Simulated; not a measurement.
# Simulated STM of Ag(100)-p(2x2)-Sn, hollow site, part 2 of 3

Wanted: filled- and empty-state images of Ag(100)-p(2x2)-Sn, hollow site.

Plane-wave DFT, PBE, built-in PAW (the session's first sound run).

So far, work function, upper face (eV): step 2 (relaxation) 4.29.

**3. Images and spectra**

This step: plane-wave DFT, PBE, built-in PAW; Tersoff-Hamann images.

In the Tersoff-Hamann model the current follows the density of the states between the Fermi level and the bias, at the tip's place. That density is a faint tail, so the mesh is dense, empty bands are added and converged tightly, and narrow windows give the spectrum.

Input file input.yaml:

```yaml
crystal:
  lattice:
    - [5.7841334701, 0.0, 0.0]
    - [0.0, 5.7841334701, 0.0]
    - [0.0, 0.0, 25.1859019967]
  atoms:
    - { symbol: Ag, position: [0.25, 0.25, 0.3374903945] }
    - { symbol: Ag, position: [0.25, 0.75, 0.3374903945] }
    - { symbol: Ag, position: [0.75, 0.25, 0.3374903945] }
    - { symbol: Ag, position: [0.75, 0.75, 0.3374903945] }
    - { symbol: Ag, position: [0.0, 0.0, 0.4186866129] }
    - { symbol: Ag, position: [0.0, 0.5, 0.4186866129] }
    - { symbol: Ag, position: [0.5, 0.0, 0.4186866129] }
    - { symbol: Ag, position: [0.5, 0.5, 0.4186866129] }
    - { symbol: Ag, position: [0.25, 0.25, 0.5027080136] }
    - { symbol: Ag, position: [0.25, 0.75, 0.5024215578] }
    - { symbol: Ag, position: [0.75, 0.25, 0.5024215578] }
    - { symbol: Ag, position: [0.75, 0.75, 0.5023815771] }
    - { symbol: Ag, position: [-0.0056903286, -0.0056903286, 0.5862682263] }
    - { symbol: Ag, position: [-0.0056903286, 0.5056903286, 0.5862682263] }
    - { symbol: Ag, position: [0.5056903286, -0.0056903286, 0.5862682263] }
    - { symbol: Ag, position: [0.5056903286, 0.5056903286, 0.5862682263] }
    - { symbol: Sn, position: [0.25, 0.25, 0.6598126823] }
kpoints:
  mp_grid: { grid: [10, 10, 1] }
hamiltonian:
  xc: pbe
scf:
  occupations: { method: fermi_dirac, width: 0.05 }
  convergence: { dr2_threshold: 1.0e-09 }
  n_extra_bands: 33
efield:
  axis: 3
  dipole_correction: true
  ramp_position: 0.97
  ramp_width: 0.06
output:
  band_densities:
    - { e_range: [-0.3, 0] }
    - { e_range: [-1.0, 0] }
    - { e_range: [-2.0, 0] }
    - { e_range: [0, 0.3] }
    - { e_range: [0, 1.0] }
    - { e_range: [0, 2.0] }
    - { e_range: [-2.0, -1.8] }
    - { e_range: [-1.8, -1.6] }
    - { e_range: [-1.6, -1.4] }
    - { e_range: [-1.4, -1.2] }
    - { e_range: [-1.2, -1.0] }
    - { e_range: [-1.0, -0.8] }
    - { e_range: [-0.8, -0.6] }
    - { e_range: [-0.6, -0.4] }
    - { e_range: [-0.4, -0.2] }
    - { e_range: [-0.2, 0.0] }
    - { e_range: [0.0, 0.2] }
    - { e_range: [0.2, 0.4] }
    - { e_range: [0.4, 0.6] }
    - { e_range: [0.6, 0.8] }
    - { e_range: [0.8, 1.0] }
    - { e_range: [1.0, 1.2] }
    - { e_range: [1.2, 1.4] }
    - { e_range: [1.4, 1.6] }
    - { e_range: [1.6, 1.8] }
    - { e_range: [1.8, 2.0] }
  band_residual_tolerance: 0.0001
  dos: { projected: true, e_range: [-5, 4] }
  write_potential: true
  write_density: true
  volumetric_format: npy
```

On the command line:

```
$ dft run input.yaml --threads 4 --pin off --max-ram 12288MiB --backend cpu --events-out ev --progress --plain --runs-dir out
```

Numbers of over 12 decimals in the logs are rounded to 6 here.

The log of the run:

```text
[...]
Crystal: 17 atoms, lattice volume = 842.625 Å³
Basis set: ecut = 420 eV, 16529 PW (Γ)
Bands: 192, of which v1, the nominal top of the filled ones, is band 159 counted from 1 (158 counted from 0)
Symmetry: 8 space group operations
[...]
k-points: 21 of 100
[...]
SCF iter   1: F=—  HF=-127469.528776 eV  |F-HF|=—  |Δ(HF+E_count)|=         —  Δρ=1.41e-3  dr2=1.32e-1  ethr=1.77e-3  p=0.002 e·Å  D=4.17e-4 V/Å  ΔV_dip=-0.01 eV  dr2_dipole=1.12e-5  V_vac-E_F(+/−)=4.10/4.11 eV  ⟨swp⟩=6.7  Hψ=16196  notcnv=0  defer=262
[...]
SCF iter  11: F=-127469.535536 eV  HF=-127469.535536 eV  |F-HF|=2.91e-10  |Δ(HF+E_count)|=   5.02e-9  Δρ=2.11e-7  dr2=5.80e-10  ethr=1.00e-12  p=-0.015 e·Å  D=-3.23e-3 V/Å  ΔV_dip=0.08 eV  dr2_dipole=9.38e-12  V_vac-E_F(+/−)=4.26/4.18 eV  ⟨swp⟩=20.2  Hψ=19877  notcnv=0
SCF 1 converged in 11 iterations: F = -127469.535536 eV  dr2 = 5.80e-10
[...]
SCF converged after 11 iterations
Free energy (F): -127469.535536 eV
[...]
Internal energy: -127469.477240 eV  (E = F + TS)
E sigma→0 (E₀):  -127469.506388 eV
Entropy (-TS):   -0.058296 eV (-3.429 meV/atom)
Fermi energy:    3.266017 eV
Dipole field:    D = -0.003233 V/Å  (p = -0.015053 e·Å, saw-weighted, corrected)
Work function:   Φ+ = 4.2625 eV   Φ− = 4.1811 eV
[...]
--- Band table (eV; the first three rows and the last of 21) ---
  k-point 0: bands = [... 155 lower, 2.7891, 2.8310, 2.8353, 3.2337, 3.3075, 3.3292, 3.3292, 3.4404, ... 29 higher]
  k-point 1: bands = [... 155 lower, 2.8496, 2.8710, 2.9665, 3.1522, 3.3661, 3.3718, 3.5290, 3.9118, ... 29 higher]
  k-point 2: bands = [... 155 lower, 2.7615, 2.9963, 3.0034, 3.1919, 3.4577, 3.5363, 3.8024, 4.2366, ... 29 higher]
  k-point 20: bands = [... 155 lower, 1.2073, 1.4399, 1.6657, 2.7668, 2.7668, 3.2727, 3.2748, 4.6284, ... 29 higher]
--- Band densities, each state counted as filled ---
  window                                       electrons  max residual (eV)  cut levels
  e_range: [-0.3, 0]                            1.260000             1.2e-6           0
  e_range: [-1, 0]                              4.840000             1.2e-6           0
  e_range: [-2, 0]                              9.280000             1.3e-6           0
  e_range: [0, 0.3]                             2.420000             3.2e-5           0
  e_range: [0, 1]                               6.380000             4.4e-5           0
  e_range: [0, 2]                              11.760000             4.4e-5           0
  e_range: [-2, -1.8]                           0.420000             1.1e-6           0
  e_range: [-1.8, -1.6]                         1.420000             1.3e-6           0
  e_range: [-1.6, -1.4]                         0.560000             1.2e-6           0
  e_range: [-1.4, -1.2]                         0.960000             1.2e-6           0
  e_range: [-1.2, -1]                           1.080000             1.1e-6           0
  e_range: [-1, -0.8]                           0.640000             1.1e-6           0
  e_range: [-0.8, -0.6]                         0.980000             1.0e-6           0
  e_range: [-0.6, -0.4]                         1.320000             1.1e-6           0
  e_range: [-0.4, -0.2]                         1.120000             1.1e-6           0
  e_range: [-0.2, 0]                            0.780000             1.2e-6           0
  e_range: [0, 0.2]                             1.620000             2.3e-5           0
  e_range: [0.2, 0.4]                           1.360000             3.2e-5           0
  e_range: [0.4, 0.6]                           1.240000             4.4e-5           0
  e_range: [0.6, 0.8]                           0.880000             3.5e-5           0
  e_range: [0.8, 1]                             1.280000             3.4e-5           0
  e_range: [1, 1.2]                             0.800000             1.4e-5           0
  e_range: [1.2, 1.4]                           1.580000             2.6e-5           0
  e_range: [1.4, 1.6]                           0.960000             2.0e-5           0
  e_range: [1.6, 1.8]                           1.200000             1.4e-5           0
  e_range: [1.8, 2]                             0.840000             1.1e-5           0
```

Wall time 99 s (4 threads of Intel Xeon Platinum 8488C (Sapphire Rapids), shared host); peak memory 5.2 GiB.

Numbers from this step:

| Quantity | Value |
| --- | --- |
| energy at zero smearing | -127469.5064 eV |
| work function, upper face | 4.263 eV |
| work function, lower face | 4.181 eV |
| dipole along the normal | -0.01505 e·Å |
| decay constant at -0.3 V | 1.127 Å⁻¹ |
| decay constant at -1 V | 1.167 Å⁻¹ |
| decay constant at -2 V | 1.201 Å⁻¹ |
| decay constant at +0.3 V | 1.103 Å⁻¹ |
| decay constant at +1 V | 1.077 Å⁻¹ |
| decay constant at +2 V | 0.9786 Å⁻¹ |
| step between the vacuum levels | 0.08141 eV |

Tip height over the top atom over a1 and a2. Constant current at the density 3.683e-05 e/Å^3, sample bias +0.3 V.

Values in Å, 12 rows by 16 columns, each cell a mean:
```
3.25 3.38 3.47 3.53 3.54 3.52 3.46 3.36 3.20 3.01 2.79 2.57 2.47 2.61 2.83 3.05
2.97 3.11 3.20 3.26 3.28 3.26 3.19 3.09 2.91 2.72 2.49 2.28 2.19 2.31 2.53 2.75
2.75 2.89 2.99 3.05 3.07 3.05 2.98 2.87 2.69 2.49 2.27 2.08 2.01 2.11 2.30 2.52
2.86 3.00 3.10 3.16 3.18 3.16 3.09 2.98 2.81 2.61 2.38 2.18 2.10 2.21 2.42 2.64
3.15 3.28 3.37 3.43 3.45 3.42 3.36 3.26 3.09 2.90 2.68 2.46 2.36 2.49 2.72 2.94
3.40 3.52 3.61 3.66 3.68 3.66 3.60 3.51 3.35 3.17 2.96 2.74 2.64 2.77 2.99 3.20
3.60 3.72 3.80 3.85 3.86 3.84 3.79 3.70 3.55 3.38 3.18 2.97 2.87 3.00 3.21 3.41
3.70 3.82 3.90 3.95 3.96 3.94 3.89 3.80 3.66 3.49 3.29 3.09 3.00 3.13 3.33 3.52
3.75 3.86 3.94 3.99 4.00 3.98 3.93 3.85 3.70 3.54 3.35 3.15 3.06 3.18 3.38 3.57
3.73 3.84 3.92 3.97 3.99 3.96 3.91 3.83 3.68 3.52 3.32 3.12 3.03 3.16 3.36 3.55
3.64 3.76 3.84 3.89 3.91 3.88 3.83 3.74 3.60 3.43 3.23 3.02 2.93 3.06 3.26 3.46
3.50 3.62 3.70 3.76 3.77 3.75 3.69 3.60 3.45 3.27 3.07 2.85 2.76 2.89 3.10 3.31
```
Columns: a1 from 0 to 0.95; rows upwards: a2 from 0 to 0.95.

Tip height over the top atom over a1 and a2. Constant current at the density 9.289e-05 e/Å^3, sample bias +1 V.

Ten even steps from '_' (2.16 Å) to '@' (4.01 Å):
```
****##############****++==--::::::--==++
++++******##******++++==--::......::--==
====++++******++++====--::....__....::--
--====++++++++++====--::....______....::
----==============----::..__________..::
--====++++++++++====--::....______....::
====++++******++++====--::....__....::--
++++******##******++++==--::......::--==
****##############****++==--::::::--==++
**####%%%%%%%%%%####****++==------==++**
##%%%%%%%%@@%%%%%%%%##**++====--====++**
##%%%%@@@@@@@@@@%%%%####**++======++**##
%%%%@@@@@@@@@@@@@@%%%%##**++++==++++**##
%%%%@@@@@@@@@@@@@@%%%%##****++==++****##
%%@@@@@@@@@@@@@@@@@@%%####**++==++**####
%%%%@@@@@@@@@@@@@@%%%%##****++==++****##
%%%%@@@@@@@@@@@@@@%%%%##**++++==++++**##
##%%%%@@@@@@@@@@%%%%####**++======++**##
##%%%%%%%%@@%%%%%%%%##**++====--====++**
**####%%%%%%%%%%####****++==------==++**
```
Columns: a1 from 0 to 0.95; rows upwards: a2 from 0 to 0.95.

Tip height over the top atom over a1 and a2. Constant current at the density 2.245e-04 e/Å^3, sample bias +2 V.

Values in Å, 12 rows by 16 columns, each cell a mean:
```
3.25 3.39 3.48 3.54 3.56 3.53 3.47 3.37 3.20 3.01 2.81 2.62 2.55 2.65 2.84 3.05
2.99 3.13 3.23 3.29 3.31 3.28 3.22 3.11 2.93 2.74 2.55 2.39 2.34 2.42 2.58 2.78
2.79 2.94 3.04 3.11 3.13 3.10 3.03 2.92 2.74 2.56 2.39 2.26 2.22 2.28 2.41 2.59
2.89 3.04 3.14 3.20 3.22 3.19 3.12 3.02 2.84 2.65 2.47 2.32 2.27 2.35 2.50 2.68
3.15 3.29 3.39 3.45 3.46 3.44 3.37 3.27 3.10 2.91 2.71 2.53 2.46 2.56 2.74 2.94
3.40 3.53 3.62 3.67 3.69 3.67 3.61 3.51 3.35 3.17 2.97 2.78 2.70 2.81 3.00 3.20
3.60 3.73 3.81 3.86 3.88 3.86 3.80 3.71 3.56 3.39 3.19 3.01 2.93 3.04 3.22 3.42
3.71 3.83 3.91 3.96 3.98 3.96 3.90 3.81 3.67 3.50 3.31 3.13 3.06 3.16 3.35 3.53
3.76 3.88 3.96 4.01 4.02 4.00 3.95 3.86 3.72 3.55 3.37 3.19 3.11 3.22 3.40 3.58
3.74 3.86 3.94 3.99 4.00 3.98 3.93 3.84 3.69 3.53 3.34 3.17 3.09 3.19 3.38 3.56
3.65 3.77 3.86 3.91 3.92 3.90 3.84 3.75 3.60 3.44 3.24 3.06 2.98 3.09 3.28 3.47
3.50 3.63 3.71 3.77 3.79 3.76 3.70 3.61 3.45 3.28 3.08 2.89 2.81 2.92 3.11 3.31
```
Columns: a1 from 0 to 0.95; rows upwards: a2 from 0 to 0.95.

Tip height over the top atom over a1 and a2. Constant current at the density 6.585e-05 e/Å^3, sample bias -2 V.

Values in Å, 12 rows by 16 columns, each cell a mean:
```
3.27 3.39 3.47 3.52 3.54 3.51 3.46 3.37 3.23 3.08 2.92 2.79 2.73 2.81 2.95 3.11
3.06 3.18 3.26 3.31 3.33 3.30 3.25 3.16 3.02 2.87 2.73 2.60 2.56 2.62 2.75 2.90
2.92 3.03 3.12 3.17 3.18 3.16 3.10 3.02 2.88 2.74 2.60 2.50 2.46 2.51 2.63 2.77
2.99 3.11 3.19 3.24 3.25 3.23 3.18 3.09 2.95 2.81 2.66 2.55 2.51 2.57 2.69 2.83
3.19 3.31 3.39 3.44 3.46 3.43 3.38 3.29 3.15 3.00 2.85 2.71 2.66 2.73 2.87 3.03
3.40 3.51 3.59 3.64 3.66 3.64 3.58 3.50 3.36 3.21 3.05 2.91 2.85 2.93 3.07 3.23
3.58 3.69 3.77 3.81 3.83 3.81 3.76 3.67 3.54 3.39 3.23 3.08 3.03 3.11 3.25 3.41
3.68 3.78 3.86 3.91 3.92 3.90 3.85 3.77 3.63 3.49 3.33 3.18 3.12 3.21 3.35 3.51
3.72 3.83 3.90 3.95 3.96 3.94 3.89 3.81 3.68 3.53 3.37 3.23 3.17 3.25 3.40 3.56
3.70 3.81 3.89 3.93 3.95 3.93 3.87 3.79 3.66 3.51 3.35 3.21 3.15 3.23 3.38 3.54
3.62 3.73 3.81 3.86 3.87 3.85 3.80 3.71 3.58 3.43 3.27 3.13 3.07 3.15 3.30 3.46
3.49 3.60 3.68 3.73 3.74 3.72 3.67 3.58 3.44 3.30 3.13 2.99 2.93 3.01 3.16 3.32
```
Columns: a1 from 0 to 0.95; rows upwards: a2 from 0 to 0.95.

Density over a1 and a2. Constant height 3.5 Å over the top atom, sample bias +1 V.

Values in units of 1e-4 e/Å³, 12 rows by 16 columns, each cell a mean:
```
0.6 0.8 0.9 1.0 1.0 1.0 0.9 0.7 0.5 0.4 0.3 0.2 0.2 0.2 0.3 0.4
0.4 0.5 0.6 0.6 0.6 0.6 0.6 0.5 0.4 0.3 0.2 0.2 0.2 0.2 0.2 0.3
0.3 0.4 0.4 0.5 0.5 0.5 0.4 0.3 0.3 0.2 0.2 0.1 0.1 0.1 0.2 0.2
0.3 0.4 0.5 0.5 0.6 0.5 0.5 0.4 0.3 0.2 0.2 0.2 0.1 0.2 0.2 0.3
0.5 0.6 0.8 0.8 0.9 0.8 0.7 0.6 0.5 0.3 0.3 0.2 0.2 0.2 0.3 0.4
0.8 1.0 1.2 1.4 1.4 1.3 1.2 1.0 0.7 0.5 0.4 0.3 0.3 0.3 0.4 0.5
1.2 1.5 1.8 2.1 2.2 2.1 1.8 1.5 1.1 0.8 0.5 0.4 0.4 0.4 0.6 0.8
1.5 1.9 2.4 2.7 2.8 2.6 2.3 1.9 1.3 0.9 0.7 0.5 0.4 0.5 0.7 1.0
1.6 2.2 2.7 3.0 3.1 3.0 2.6 2.1 1.5 1.0 0.7 0.5 0.5 0.5 0.8 1.1
1.6 2.1 2.5 2.9 3.0 2.8 2.4 2.0 1.4 1.0 0.7 0.5 0.4 0.5 0.7 1.1
1.3 1.7 2.1 2.3 2.4 2.3 2.0 1.6 1.2 0.8 0.6 0.4 0.4 0.5 0.6 0.9
0.9 1.2 1.5 1.7 1.7 1.6 1.4 1.2 0.9 0.6 0.4 0.3 0.3 0.4 0.5 0.7
```
Columns: a1 from 0 to 0.95; rows upwards: a2 from 0 to 0.95.

Table of local density of states 4 A over the top atom by energy, zero at the Fermi level; values in e/(Å³ eV):

```csv
energy (eV),mean over the cell,over Sn (atom 17),over Ag (atom 13)
-1.90,1.5e-6,5.9e-6,1.2e-6
-1.70,9.1e-6,3.3e-5,7.7e-6
-1.50,2.2e-6,8.5e-6,1.9e-6
-1.30,4.5e-6,1.4e-5,4.0e-6
-1.10,1.2e-5,3.9e-5,1.0e-5
-0.90,7.0e-6,2.1e-5,6.2e-6
-0.70,1.4e-5,4.2e-5,1.3e-5
-0.50,1.3e-5,4.1e-5,1.2e-5
-0.30,1.7e-5,4.0e-5,1.6e-5
-0.10,1.9e-5,6.0e-5,1.7e-5
0.10,3.6e-5,1.1e-4,3.3e-5
0.30,3.8e-5,1.2e-4,3.4e-5
0.50,2.5e-5,7.4e-5,2.4e-5
0.70,3.2e-6,8.6e-6,3.6e-6
0.90,5.5e-5,1.6e-4,5.1e-5
1.10,2.8e-5,6.8e-5,2.7e-5
1.30,8.0e-5,2.5e-4,7.3e-5
1.50,6.1e-5,1.4e-4,5.7e-5
1.70,4.1e-5,9.9e-5,3.9e-5
1.90,5.3e-5,1.6e-4,4.7e-5
```

States from 0 to 2 eV. The planar mean of the window's density by height over the top atom:

```csv
height over the top atom (Å),planar mean of the window's density (e/Å³)
1.50,0.00951
1.75,0.00624
2.00,0.00398
2.25,0.00250
2.50,0.00155
2.75,9.6e-4
3.00,5.9e-4
3.25,3.7e-4
3.50,2.2e-4
3.75,1.4e-4
4.00,8.4e-5
4.25,5.2e-5
4.50,3.2e-5
4.75,1.9e-5
5.00,1.2e-5
5.25,7.3e-6
5.50,4.5e-6
5.75,2.8e-6
6.00,1.7e-6
6.25,1.1e-6
6.50,6.4e-7
6.75,3.9e-7
7.00,2.3e-7
```

Projected DOS per atom over height of the atomic layer and energy from the Fermi level. Layers: Ag4 Ag4 Ag4 Ag4 Sn from below.

Ten even steps from '0' (0.09 states/eV) to '9' (4.44 states/eV), each cell a mean:
```
00000
00000
00000
00000
00000
00000
00002
00001
00002
00003
00003
00001
00001
00001
00000
00000
21110
99850
95780
95590
87790
55660
```
Columns: height of the atomic layer (Å) from 8.5 to 16.6 (not evenly spaced); rows upwards: energy from the Fermi level (eV) from -4.97 to 3.92.

Band density in the ca plane at fractional y = 0.250, with atoms of Ag and Sn within 0.2 Å of it.

Ten steps, logarithmic in the rise over the least value, from '0' (0.00 × 1e-2 Å⁻³) to '9' (2.58 × 1e-2 Å⁻³), each cell a mean:
```
55544445555555554445566666554321000000000000
55554444555456654444455554432210000000000000
55775444444468874333344443321100000000000000
66986344444479985333333333221100000000000000
55775444444468874333344443322100000000000000
55554444555456654444455554433210000000000000
55544445555555554445566666654321000000000000
44444444555555544455677777765432100000000000
44544444555555554455678888876542100000000000
45664344445456754455678767787643100000000000
46885234444568874345677688688653210000000000
46885234444568874345677688688653210000000000
45664344445456754455678767787643100000000000
44544444555555554455678888876542100000000000
44444444555555544455677777765432100000000000
```
Columns run along c (16.0 Å, from fractional 0.31 to 0.94 of the cell), rows up along a (5.8 Å). Atoms in or near the plane, at fractional coordinates: Ag at (0.34, 0.25), Ag at (0.34, 0.75), Ag at (0.50, 0.25), Ag at (0.50, 0.75), Sn at (0.66, 0.25).

Band density in the ca plane at fractional y = 0.250, with atoms of Ag and Sn within 0.2 Å of it.

Ten steps, logarithmic in the rise over the least value, from '0' (0.00 Å⁻³) to '9' (0.11 Å⁻³), each cell a mean:
```
55555444555555544445566665543211000000000000
55654444455556554444555544432110000000000000
66875444455578875434444433221100000000000000
66986444445579985433444333221100000000000000
66875444455578875434444433321100000000000000
55654444455556654444555544432110000000000000
55555444555555544445566666543211000000000000
55555444555555444455667777665421000000000000
55554444555544544455677777776532100000000000
55664444455556654455677666787542100000000000
56886444455568874455676587687643100000000000
56886444455568874455676587687643100000000000
55664444455556654455677666787542100000000000
55554444555544544455677777776532100000000000
55555444555555444455667777665421000000000000
```
Columns run along c (16.0 Å, from fractional 0.31 to 0.94 of the cell), rows up along a (5.8 Å). Atoms in or near the plane, at fractional coordinates: Ag at (0.34, 0.25), Ag at (0.34, 0.75), Ag at (0.50, 0.25), Ag at (0.50, 0.75), Sn at (0.66, 0.25).

Band density in the ca plane at fractional y = 0.250, with atoms of Ag and Sn within 0.2 Å of it.

Values in Å⁻³, 8 rows by 16 columns, each cell a mean:
```
0.03 0.02 0.02 0.02 0.02 0.02 0.02 0.03 0.02 0.02 0.01 0.00 0.00 0.00 0.00 0.00
0.06 0.06 0.01 0.02 0.07 0.11 0.01 0.02 0.01 0.01 0.00 0.00 0.00 0.00 0.00 0.00
0.05 0.05 0.01 0.02 0.05 0.08 0.01 0.02 0.01 0.01 0.00 0.00 0.00 0.00 0.00 0.00
0.03 0.02 0.02 0.02 0.02 0.02 0.02 0.03 0.03 0.02 0.01 0.00 0.00 0.00 0.00 0.00
0.03 0.02 0.02 0.02 0.02 0.02 0.02 0.04 0.05 0.06 0.03 0.00 0.00 0.00 0.00 0.00
0.06 0.06 0.01 0.02 0.05 0.09 0.02 0.04 0.04 0.05 0.06 0.01 0.00 0.00 0.00 0.00
0.04 0.04 0.01 0.02 0.04 0.07 0.02 0.04 0.04 0.05 0.05 0.01 0.00 0.00 0.00 0.00
0.02 0.02 0.02 0.02 0.02 0.02 0.02 0.03 0.05 0.05 0.02 0.00 0.00 0.00 0.00 0.00
```
Columns run along c (16.0 Å, from fractional 0.31 to 0.94 of the cell), rows up along a (5.8 Å). Atoms in or near the plane, at fractional coordinates: Ag at (0.34, 0.25), Ag at (0.34, 0.75), Ag at (0.50, 0.25), Ag at (0.50, 0.75), Sn at (0.66, 0.25).

By hand: a state at energy E under a flat barrier decays with κ = 0.512 √(barrier in eV) Å⁻¹. For the window at +0.3 V the mean barrier is 4.26 − (+0.15) = 4.11 eV, so κ = 1.04 Å⁻¹ for states at the zone centre; the fit gives 1.10 Å⁻¹. It is larger, as for states with momentum along the surface, which decay faster.

Over the biases and setpoints the corrugation runs from 1.5 to 2.0 Å.

[end of part 2 of 3]

[Logs are printed without paths, hosts, clocks, repeated set-up lines and the standing remarks that a program may print on its own settings, such as how far it seeks lower states.]

[Hosts, paths, dates, database ids (printed as entryN), source tags and the programs' standing remarks are cut or masked in the printed files.]
